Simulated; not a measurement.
Entries from a set of simulations; values are calculated unless marked as measured.

## Simulated STM of Pd(110)-(1x2)-Cl, hollow site

The cell holds 11 atoms: 10 Pd and 1 Cl. Cell: a = 7.780 Å, b = 2.751 Å, c = 23.106 Å, α = 90.0°, β = 90.0°, γ = 90.0°. Vacuum lies along c.

```
Pd Cl
1.0
     7.78000    0.00000    0.00000
     0.00000    2.75065    0.00000
     0.00000    0.00000   23.10618
Pd Cl
10 1
Direct
  0.00000 0.00000 0.36787
  0.50000 0.00000 0.36787
  0.25000 0.50000 0.42739
  0.75000 0.50000 0.42739
  0.99334 0.00000 0.48752
  0.50666 0.00000 0.48752
  0.25000 0.50000 0.54371
  0.75000 0.50000 0.55274
  0.99912 0.00000 0.60833
  0.50088 0.00000 0.60833
  0.25000 0.50000 0.65931
```

```yaml
method: plane-wave DFT, PBE-D3(BJ), built-in PAW; Tersoff-Hamann images (and 3 further levels or steps)
program: unnamed code
settings_of_one_run: cutoff 420 eV, 8×22×1 k-mesh, Fermi-Dirac occupations, smearing width 0.05 eV, surface Pd(110)-(1x2)-Cl, hollow site, biases (-0.2, -0.7, -1.5, 0.2, 0.7, 1.5) V, heights (3, 5) Å, PAW set soft 2
cost: 6 runs, 10 min in all on 4 threads of Intel Xeon Platinum 8488C (Sapphire Rapids), shared host (the runs of this entry)
notes: This run has no spin polarisation although its electron count is odd. The program’s warnings: xc potential rough in thin density. The in-plane cell was held at the value typed in, not relaxed. Spin-orbit coupling is left out, which matters for the bands of elements this heavy.
work_function: 5.22 eV
filled_states_sample_bias_minus_0p2_v_setpoint_the_mean_density_at_3_a: corrugation 1.6 Å, highest over Cl
filled_states_sample_bias_minus_0p2_v_setpoint_the_mean_density_at_5_a: corrugation 1.0 Å, highest over Cl
filled_states_sample_bias_minus_0p7_v_setpoint_the_mean_density_at_3_a: corrugation 1.0 Å, highest over Cl
filled_states_sample_bias_minus_0p7_v_setpoint_the_mean_density_at_5_a: corrugation 0.69 Å, highest over Cl
filled_states_sample_bias_minus_1p5_v_setpoint_the_mean_density_at_3_a: corrugation 0.94 Å, highest over Cl
filled_states_sample_bias_minus_1p5_v_setpoint_the_mean_density_at_5_a: corrugation 0.64 Å, highest over Cl
empty_states_sample_bias_plus_0p2_v_setpoint_the_mean_density_at_3_a: corrugation 1.5 Å, highest over Cl
empty_states_sample_bias_plus_0p2_v_setpoint_the_mean_density_at_5_a: corrugation 1.0 Å, highest over Cl
empty_states_sample_bias_plus_0p7_v_setpoint_the_mean_density_at_3_a: corrugation 0.58 Å, highest over Cl
empty_states_sample_bias_plus_0p7_v_setpoint_the_mean_density_at_5_a: corrugation 0.25 Å, highest over Cl
empty_states_sample_bias_plus_1p5_v_setpoint_the_mean_density_at_3_a: corrugation 0.42 Å, highest over Cl
empty_states_sample_bias_plus_1p5_v_setpoint_the_mean_density_at_5_a: corrugation 0.21 Å, highest over Cl
```

The bright spots lie over Cl in the filled states and over Cl in the empty states, with corrugations from 0.21 to 1.6 Å. Between 3 and 5 Å the density falls as exp(−2κz) with κ from 1.14 to 1.35 Å⁻¹, so the current drops by a factor of 9.7 to 15 per ångström.

[Logs are printed without paths, hosts, clocks, repeated set-up lines and the standing remarks that a program may print on its own settings, such as how far it seeks lower states.]

[Hosts, paths, dates, database ids (printed as entryN), source tags and the programs' standing remarks are cut or masked in the printed files.]
